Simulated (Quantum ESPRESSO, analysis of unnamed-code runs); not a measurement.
**AlN (P6_3mc):Mg_Al-H (0), modes by finite differences (Quantum ESPRESSO)**

Aim: the highest vibrational modes at Mg_Al-H in AlN (P6_3mc), charge 0, from forces under small displacements. Model: a cell of 96 host atoms with 1 Mg put on a site of the host and 1 H added.

Method: Quantum ESPRESSO plane-wave DFT, PBE, GBRV 1.5 PBE potentials; relaxation and finite-displacement force constants of a defect supercell, in Quantum ESPRESSO 7.5.

## Step 1: Starting point

The cell holds 97 atoms: 47 Al, 48 N, 1 Mg and 1 H. Its edges and angles: a = 10.850 Å, b = 10.850 Å, c = 10.049 Å, α = 90.0°, β = 90.0°, γ = 120.0°. It derives from AlN. Nearest the centre at fractional (0.500, 0.667, 0.440): N82 at 0.03 Å, H97 at 1.05 Å, Mg77 at 1.89 Å, Al76 at 1.89 Å, Al30 at 1.89 Å, Al73 at 1.92 Å, N79 at 3.05 Å, N84 at 3.08 Å.

The host's cell was relaxed beforehand at this level; the supercell's shortest repeat is 10.0 Å, and it is sampled at the zone centre.

## Step 2: Relaxation

Harmonic modes want a structure without forces; the start is slightly displaced and has no symmetry.

pw.in reads:

```
&CONTROL
  calculation = 'relax'
  prefix = 'pwscf'
  outdir = './tmp'
  pseudo_dir = './pseudo'
  tprnfor = .true.
  disk_io = 'low'
  nstep = 90
  forc_conv_thr = 0.00047
  etot_conv_thr = 0.0001
/
&SYSTEM
  ibrav = 0
  nat = 97
  ntyp = 4
  ecutwfc = 45
  ecutrho = 360
  nbnd = 204
  occupations = 'smearing'
  smearing = 'fd'
  degauss = 0.00073499
  nosym = .true.
/
&ELECTRONS
  conv_thr = 1d-07
  electron_maxstep = 100
  mixing_beta = 0.5
/
&IONS
  ion_dynamics = 'bfgs'
/
ATOMIC_SPECIES
Al    26.9815 al_pbe_v1.uspp.F.UPF
N     14.0070 n_pbe_v1.2.uspp.F.UPF
Mg    24.3050 mg_pbe_v1.4.uspp.F.UPF
H      1.0080 h_pbe_v1.4.uspp.F.UPF
CELL_PARAMETERS angstrom
   9.3963274963    5.4249720969    0.0000000000
  -9.3963274963    5.4249720969    0.0000000000
   0.0000000000    0.0000000000   10.0489312499
ATOMIC_POSITIONS crystal
Al     0.0004139963    0.1670786975    0.2497475805
Al     0.1653272300    0.0000822743    0.2486765581
Al     0.3352341807    0.3351381676    0.2494220702
[... 8 atom lines left out ...]
N      0.3341544199    0.3354456204    0.4396321720
[... 13 atom lines left out ...]
Al     0.1667645668    0.4989973559    0.2496066132
Al     0.3352399040    0.8356393063    0.2495178738
[... 1 atom line left out ...]
Al     0.1649690046    0.6652839446    0.5001408309
Al     0.3345914403    0.5019662277    0.5011328915
[... 1 atom line left out ...]
N      0.1674989924    0.6658194129    0.1917084228
N      0.3327822464    0.5015096559    0.1883176346
[... 1 atom line left out ...]
N      0.1699009771    0.5029724201    0.4395960659
N      0.3331192815    0.8341153236    0.4415734948
[... 7 atom lines left out ...]
N      0.1661017874    0.6648937557    0.6920004072
N      0.3313131890    0.4977708109    0.6927022097
[... 4 atom lines left out ...]
Al     0.6678790588    0.0014583710    0.2501766745
[... 1 atom line left out ...]
Al     0.4994875481    0.3328081774    0.4997103369
[... 1 atom line left out ...]
Al     0.8313402856   -0.0009215106    0.5006615546
N      0.4991130802    0.3301998904    0.1905263505
[... 1 atom line left out ...]
N      0.8334133888    0.0001174822    0.1897146379
[... 1 atom line left out ...]
N      0.6641008137   -0.0007966621    0.4428311190
[... 7 atom lines left out ...]
N      0.5017307767    0.3357914453    0.6889768257
[... 1 atom line left out ...]
N      0.8368853674    0.0005524463    0.6891282092
[... 3 atom lines left out ...]
Al     0.4998570780    0.6669161353    0.2488722967
Al     0.6652282198    0.5009776461    0.2487063192
Al     0.8327206344    0.8353442343    0.2500651355
Al     0.4989567888    0.8316411545    0.4991757471
Mg     0.6646434678    0.6662383102    0.5004497135
[... 1 atom line left out ...]
N      0.4996909268    0.8297913588    0.1921629786
N      0.6665758427    0.6667187002    0.1886734042
[... 1 atom line left out ...]
N      0.4996627818    0.6662000542    0.4425609976
N      0.6636074626    0.4969750724    0.4398045219
N      0.8272667718    0.8304096947    0.4400462748
Al     0.5011295694    0.6656673817    0.7484065306
Al     0.6674788827    0.5023139179    0.7503920736
[... 4 atom lines left out ...]
N      0.4981628101    0.8315078916    0.6934079905
N      0.6671914377    0.6648600923    0.6919895554
[... 4 atom lines left out ...]
H      0.4082614242    0.6665708044    0.4046601370
K_POINTS gamma
```

Run with:

```console
OMP_NUM_THREADS=1 mpirun -n 4 pw.x -in pw.in > pw.out
```

Output:

```text
[shortened: banners, details of potentials and solvers, and blank lines are left out]
     gamma-point specific algorithms are used
     one sub-group per band group will be used
     scalapack distributed-memory algorithm (size of sub-group:  2*  2 procs)
     bravais-lattice index     =            0
     lattice parameter (alat)  =      20.5034  a.u.
     unit-cell volume          =    6913.5662 (a.u.)^3
     number of atoms/cell      =           97
     number of atomic types    =            4
     number of electrons       =       392.00
     number of Kohn-Sham states=          204
     kinetic-energy cutoff     =      45.0000  Ry
     charge density cutoff     =     360.0000  Ry
     scf convergence threshold =      1.0E-07
     mixing beta               =       0.5000
     number of iterations used =            8  plain     mixing
     energy convergence thresh.=      1.0E-04
     force convergence thresh. =      4.7E-04
     Exchange-correlation=  SLA  PW   PBX  PBC
                           (   1   4   3   4   0   0   0)
     nstep                     =           90
     crystal axes: (cart. coord. in units of alat)
               a(1) = (   0.866025   0.500000   0.000000 )
               a(2) = (  -0.866025   0.500000   0.000000 )
               a(3) = (   0.000000   0.000000   0.926174 )
     PseudoPot. # 1 for Al read from file:
     al_pbe_v1.uspp.F.UPF
     Pseudo is Ultrasoft + core correction, Zval =  3.0
[...]
PseudoPot. # 2 for N  read from file:
     n_pbe_v1.2.uspp.F.UPF
     Pseudo is Ultrasoft + core correction, Zval =  5.0
     PseudoPot. # 3 for Mg read from file:
     mg_pbe_v1.4.uspp.F.UPF
     Pseudo is Ultrasoft, Zval = 10.0
[...]
PseudoPot. # 4 for H  read from file:
     h_pbe_v1.4.uspp.F.UPF
     Pseudo is Ultrasoft, Zval =  1.0
     atomic species   valence    mass     pseudopotential
     Al                3.00    26.98150     Al( 1.00)
     N                 5.00    14.00700     N ( 1.00)
     Mg               10.00    24.30500     Mg( 1.00)
     H                 1.00     1.00800     H ( 1.00)
     No symmetry found
     site n.     atom                  positions (alat units)
         1        Al     tau(   1) = (  -0.1443359   0.0837463   0.2313096  )
         2        Al     tau(   2) = (   0.1431063   0.0827048   0.2303176  )
         3        Al     tau(   3) = (   0.0000831   0.3351862   0.2310081  )
         4        Al     tau(   4) = (  -0.2895329   0.1673439   0.4637265  )
[...]
number of k points=     1  Fermi-Dirac smearing, width (Ry)=  0.0007
                       cart. coord. in units 2pi/alat
        k(    1) = (   0.0000000   0.0000000   0.0000000), wk =   2.0000000
     Dense  grid:   398659 G-vectors     FFT dimensions: ( 125, 125, 120)
     Smooth grid:   140945 G-vectors     FFT dimensions: (  90,  90,  81)
     starting charge     391.5835, renormalised to     392.0000
     Self-consistent Calculation
     iteration #  1     ecut=    45.00 Ry     beta= 0.50
     total energy              =   -1408.98562651 Ry
     estimated scf accuracy    <      29.10051814 Ry
     iteration #  2     ecut=    45.00 Ry     beta= 0.50
     total energy              =   -1417.57228188 Ry
     estimated scf accuracy    <       3.20544484 Ry
     iteration #  3     ecut=    45.00 Ry     beta= 0.50
     total energy              =   -1417.75744811 Ry
     estimated scf accuracy    <       0.33501262 Ry
[...]
[... 83 further cycles ...]
[...]
estimated scf accuracy    <       0.00000030 Ry
     iteration #  4     ecut=    45.00 Ry     beta= 0.50
     total energy              =   -1418.01991222 Ry
     estimated scf accuracy    <       0.00000003 Ry
     iteration #  5     ecut=    45.00 Ry     beta= 0.50
     total energy              =   -1418.01991223 Ry
     estimated scf accuracy    <          5.6E-09 Ry
     iteration #  6     ecut=    45.00 Ry     beta= 0.50
     End of self-consistent calculation
          k = 0.0000 0.0000 0.0000 ( 17619 PWs)   bands (ev):
   -65.8273 -32.6556 -32.5992 -32.5902  -8.9656  -8.0658  -7.3234  -7.2932
    -7.2919  -7.2302  -7.2249  -7.1566  -7.1022  -6.9756  -6.5926  -6.5770
    -6.5722  -6.5365  -6.5350  -6.5097  -6.5084  -6.4650  -6.4370  -6.4257
    -6.3849  -6.2951  -6.2331  -6.1771  -6.1197  -5.9921  -5.9083  -5.8827
[...]
the Fermi energy is     7.3912 ev
!    total energy              =   -1418.01991223 Ry
     estimated scf accuracy    <          3.8E-10 Ry
     smearing contrib. (-TS)   =       0.00000000 Ry
     internal energy E=F+TS    =   -1418.01991223 Ry
     The total energy is F=E-TS. E is the sum of the following terms:
     one-electron contribution =    -185.25031259 Ry
     hartree contribution      =     335.26146628 Ry
     xc contribution           =    -487.81818909 Ry
     ewald contribution        =   -1080.21287682 Ry
     convergence has been achieved in   6 iterations
     Forces acting on atoms (cartesian axes, Ry/au):
     atom    1 type  1   force =    -0.00009602   -0.00010722   -0.00033962
     atom    2 type  1   force =     0.00015448    0.00002996    0.00001313
     atom    3 type  1   force =     0.00011896    0.00013089    0.00004202
     atom    4 type  1   force =    -0.00016769   -0.00030682    0.00034791
[...]
Total force =     0.003257     Total SCF correction =     0.000041
     Energy error            =      2.9E-05 Ry
     Gradient error          =      6.1E-04 Ry/Bohr
     number of scf cycles    =  14
     number of bfgs steps    =  13
     energy             old  =   -1418.0198828021 Ry
     energy             new  =   -1418.0199122276 Ry
     CASE: energy            _new < energy            _old
     new trust radius        =       0.0021835188 bohr
     new conv_thr            =       0.0000000010 Ry
ATOMIC_POSITIONS (crystal)
Al               0.0001687135        0.1668200180        0.2504426955
Al               0.1666524105       -0.0002708664        0.2501897517
Al               0.3334570384        0.3324752140        0.2498758278
Al              -0.0004475041        0.3334833350        0.5005630061
[...]
Self-consistent Calculation
     iteration #  1     ecut=    45.00 Ry     beta= 0.50
     total energy              =   -1418.01992453 Ry
     estimated scf accuracy    <       0.00000648 Ry
     iteration #  2     ecut=    45.00 Ry     beta= 0.50
     total energy              =   -1418.01992549 Ry
     estimated scf accuracy    <       0.00000066 Ry
     iteration #  3     ecut=    45.00 Ry     beta= 0.50
     total energy              =   -1418.01992561 Ry
     estimated scf accuracy    <       0.00000011 Ry
     iteration #  4     ecut=    45.00 Ry     beta= 0.50
     total energy              =   -1418.01992563 Ry
     estimated scf accuracy    <       0.00000001 Ry
     iteration #  5     ecut=    45.00 Ry     beta= 0.50
     total energy              =   -1418.01992563 Ry
     estimated scf accuracy    <          2.1E-09 Ry
     iteration #  6     ecut=    45.00 Ry     beta= 0.50
     End of self-consistent calculation
          k = 0.0000 0.0000 0.0000 ( 17619 PWs)   bands (ev):
   -65.8273 -32.6556 -32.5994 -32.5902  -8.9617  -8.0656  -7.3235  -7.2927
    -7.2922  -7.2302  -7.2246  -7.1569  -7.1024  -6.9755  -6.5919  -6.5763
    -6.5715  -6.5360  -6.5346  -6.5101  -6.5080  -6.4655  -6.4372  -6.4261
    -6.3850  -6.2957  -6.2327  -6.1771  -6.1199  -5.9917  -5.9079  -5.8819
[...]
the Fermi energy is     7.3911 ev
!    total energy              =   -1418.01992563 Ry
     estimated scf accuracy    <          1.8E-10 Ry
     smearing contrib. (-TS)   =       0.00000000 Ry
     internal energy E=F+TS    =   -1418.01992563 Ry
     The total energy is F=E-TS. E is the sum of the following terms:
     one-electron contribution =    -185.25349365 Ry
     hartree contribution      =     335.26332684 Ry
     xc contribution           =    -487.81790187 Ry
     ewald contribution        =   -1080.21185696 Ry
     convergence has been achieved in   6 iterations
     Forces acting on atoms (cartesian axes, Ry/au):
     atom    1 type  1   force =    -0.00002374   -0.00007753   -0.00028370
     atom    2 type  1   force =     0.00011428    0.00013479    0.00002581
     atom    3 type  1   force =     0.00000531   -0.00002412   -0.00013470
     atom    4 type  1   force =    -0.00018530   -0.00004480    0.00015620
[...]
Total force =     0.002315     Total SCF correction =     0.000030
     Energy error            =      1.3E-05 Ry
     Gradient error          =      4.3E-04 Ry/Bohr
     bfgs converged in  15 scf cycles and  14 bfgs steps
     (criteria: energy <  1.0E-04 Ry, force <  4.7E-04 Ry/Bohr)
     End of BFGS Geometry Optimization
     Final energy             =   -1418.0199256334 Ry
Begin final coordinates
ATOMIC_POSITIONS (crystal)
Al               0.0001687135        0.1668200180        0.2504426955
Al               0.1666524105       -0.0002708664        0.2501897517
Al               0.3334570384        0.3324752140        0.2498758278
Al              -0.0004475041        0.3334833350        0.5005630061
[...]
End final coordinates
   JOB DONE.
```

The job ended after 9.9 min (4 MPI ranks of Arm Neoverse V1, shared host; peak memory 2 GiB).

Relaxation path:

```
step  energy less that of the first step (eV)
   0                                   0.0000
   1                                  -1.4981
   2                                  -1.9186
   3                                  -2.0811
   4                                  -2.1814
   5                                  -2.2241
   6                                  -2.2449
   7                                  -2.2553
   8                                  -2.2616
   9                                  -2.2652
  10                                  -2.2674
  11                                  -2.2688
  12                                  -2.2696
  13                                  -2.2700
  14                                  -2.2702
```

The atoms that moved most (Å):

| atom | dx | dy | dz | length |
| --- | --- | --- | --- | --- |
| N82 | -0.220 | -0.123 | -0.116 | 0.278 |
| H97 | -0.221 | -0.128 | -0.052 | 0.260 |
| N84 | 0.014 | 0.160 | -0.037 | 0.165 |
| Al76 | -0.085 | 0.098 | 0.073 | 0.148 |
| Al30 | 0.040 | -0.128 | 0.054 | 0.144 |
| Al73 | 0.024 | 0.012 | -0.137 | 0.140 |
| N92 | -0.044 | -0.006 | 0.097 | 0.106 |
| N83 | 0.089 | -0.036 | -0.034 | 0.102 |

First to last step the energy falls by 2.270 eV; the largest move, 0.28 Å, is that of N82.

## Step 3: Displaced atoms

Forces at +u and −u give one row of force constants by a central difference; the threshold is tighter, since small differences of forces are read.

5 atoms, the light atom and those nearest to it (Al30, Al73, Al76, N82 and H97) are moved by ±0.015 Å along x, y and z, one at a time: 30 runs. The first:

pw.in reads:

```
&CONTROL
  calculation = 'scf'
  prefix = 'pwscf'
  outdir = './tmp'
  pseudo_dir = './pseudo'
  tprnfor = .true.
  disk_io = 'low'
/
&SYSTEM
  ibrav = 0
  nat = 97
  ntyp = 4
  ecutwfc = 45
  ecutrho = 360
  nbnd = 204
  occupations = 'smearing'
  smearing = 'fd'
  degauss = 0.00073499
  nosym = .true.
/
&ELECTRONS
  conv_thr = 2d-09
  electron_maxstep = 100
  mixing_beta = 0.5
  startingpot = 'file'
  startingwfc = 'file'
/
ATOMIC_SPECIES
Al    26.9815 al_pbe_v1.uspp.F.UPF
N     14.0070 n_pbe_v1.2.uspp.F.UPF
Mg    24.3050 mg_pbe_v1.4.uspp.F.UPF
H      1.0080 h_pbe_v1.4.uspp.F.UPF
CELL_PARAMETERS angstrom
   9.3963274963    5.4249720969    0.0000000000
  -9.3963274963    5.4249720969    0.0000000000
   0.0000000000    0.0000000000   10.0489312499
ATOMIC_POSITIONS crystal
Al     0.0001687135    0.1668200180    0.2504426955
Al     0.1666524105   -0.0002708664    0.2501897517
[... 27 atom lines left out ...]
Al     0.3257386514    0.4872866447    0.5064710730
[... 42 atom lines left out ...]
Al     0.5022254603    0.6667281923    0.2352233975
[... 2 atom lines left out ...]
Al     0.5034694965    0.8451571600    0.5064324755
Mg     0.6655484327    0.6666765625    0.4971751735
[... 4 atom lines left out ...]
N      0.4766533932    0.6666276519    0.4309870247
[... 14 atom lines left out ...]
H      0.3847057011    0.6664944906    0.3994476620
K_POINTS gamma
```

Output:

```text
[shortened: banners, details of potentials and solvers, and blank lines are left out]
[banner, memory and clock lines left out]
     gamma-point specific algorithms are used
     one sub-group per band group will be used
     bravais-lattice index     =            0
     lattice parameter (alat)  =      20.5034  a.u.
     unit-cell volume          =    6913.5662 (a.u.)^3
     number of atoms/cell      =           97
     number of atomic types    =            4
     number of electrons       =       392.00
     number of Kohn-Sham states=          204
     kinetic-energy cutoff     =      45.0000  Ry
     charge density cutoff     =     360.0000  Ry
     scf convergence threshold =      2.0E-09
     mixing beta               =       0.5000
     number of iterations used =            8  plain     mixing
     Exchange-correlation=  SLA  PW   PBX  PBC
                           (   1   4   3   4   0   0   0)
     crystal axes: (cart. coord. in units of alat)
[...]
The initial density is read from file :
     ./tmp/pwscf.save/charge-density
     Self-consistent Calculation
     iteration #  1     ecut=    45.00 Ry     beta= 0.50
     total energy              =   -1418.01943257 Ry
     estimated scf accuracy    <       0.00088130 Ry
     iteration #  2     ecut=    45.00 Ry     beta= 0.50
[...]
total energy              =   -1418.01973385 Ry
     estimated scf accuracy    <          3.9E-09 Ry
     iteration #  9     ecut=    45.00 Ry     beta= 0.50
[...]
k = 0.0000 0.0000 0.0000 ( 17619 PWs)   bands (ev):
   -65.8290 -32.6572 -32.6011 -32.5921  -8.9480  -8.0651  -7.3231  -7.2950
[...]
the Fermi energy is     7.3912 ev
!    total energy              =   -1418.01973386 Ry
     estimated scf accuracy    <          4.7E-10 Ry
[...]
convergence has been achieved in   9 iterations
     Forces acting on atoms (cartesian axes, Ry/au):
     atom    1 type  1   force =    -0.00024945   -0.00008549   -0.00028771
[...]
Total force =     0.015815     Total SCF correction =     0.000036
```

Wall time 49 s (4 MPI ranks); peak memory 2 GiB.

Force on H97 when it is itself moved (eV/Å):

```
move       Fx       Fy       Fz
  −x   0.3536   0.1774   0.1307
  +x  -0.3876  -0.1971  -0.1237
  −y   0.1790   0.1566   0.0817
  +y  -0.1948  -0.1545  -0.0651
  −z   0.1233   0.0741   0.1111
  +z  -0.1305  -0.0726  -0.0859
```

The 30 runs took 23 min together.

## Step 4: The modes

The force constants among the moved atoms are symmetrised, corrected on the diagonal by the sum over all atoms, weighted by the masses and diagonalised.

Frequencies (cm⁻¹): 303, 317, 412, 422, 450, 452, 453, 469, 474, 533, 573, 605, 953, 959, 3185.

The highest, neighbours within 1.3 cm⁻¹ together:

| mode (cm⁻¹) | modes | mostly on | share |
| --- | --- | --- | --- |
| 3185 | 1 | H97 | 0.94 |
| 959 | 1 | H97 | 0.94 |
| 953 | 1 | H97 | 0.92 |
| 605 | 1 | N82 | 0.78 |
| 573 | 1 | N82 | 0.75 |
| 533 | 1 | 3 Al atoms | 0.72 |
| 474 | 1 | 3 Al atoms | 0.89 |
| 469 | 1 | 3 Al atoms | 0.95 |

With one mass changed (modes that lie mostly on that atom and can be followed):

```
atom  new mass (u)  mode (cm⁻¹)  with the new mass (cm⁻¹)  old over new
 H97         2.014         3185                      2325         1.370
 H97         2.014          959                       706         1.359
 H97         2.014          953                       704         1.354
```

## Step 5: What came out

```json
{
  "atoms displaced": "5",
  "highest modes": "3185, 959, 953, 605 cm⁻¹",
  "highest mode lies on": "H97, share 0.94"
}
```

The highest mode lies at 3185 cm⁻¹, with a share of 0.94 on H97. In the relaxed cell the nearest neighbours of H97 are N82 at 1.05 Å, Al30 at 2.02 Å and Al76 at 2.02 Å. A mass of 2.01 u on H97 moves the 3185 cm⁻¹ mode to 2325 cm⁻¹, a ratio of 1.370 against 1.414 for the atom alone on a fixed wall. The host's spectrum isn't part of this session; modes inside it are discrete here only because the other atoms are held. The runs told in this session's steps took 33 min of wall time together, on 4 MPI ranks. Limits: harmonic modes at zero temperature, one cell at the zone centre, and PBE's own bond lengths, which move frequencies by a few per cent; hydrogen in a bridge or a short hydrogen bond is strongly anharmonic, and modes on the outer displaced atoms depend on the cut.

[Logs are printed without paths, hosts, clocks, repeated set-up lines and the standing remarks that a program may print on its own settings, such as how far it seeks lower states.]

[Hosts, paths, dates, database ids (printed as entryN), source tags and the programs' standing remarks are cut or masked in the printed files.]
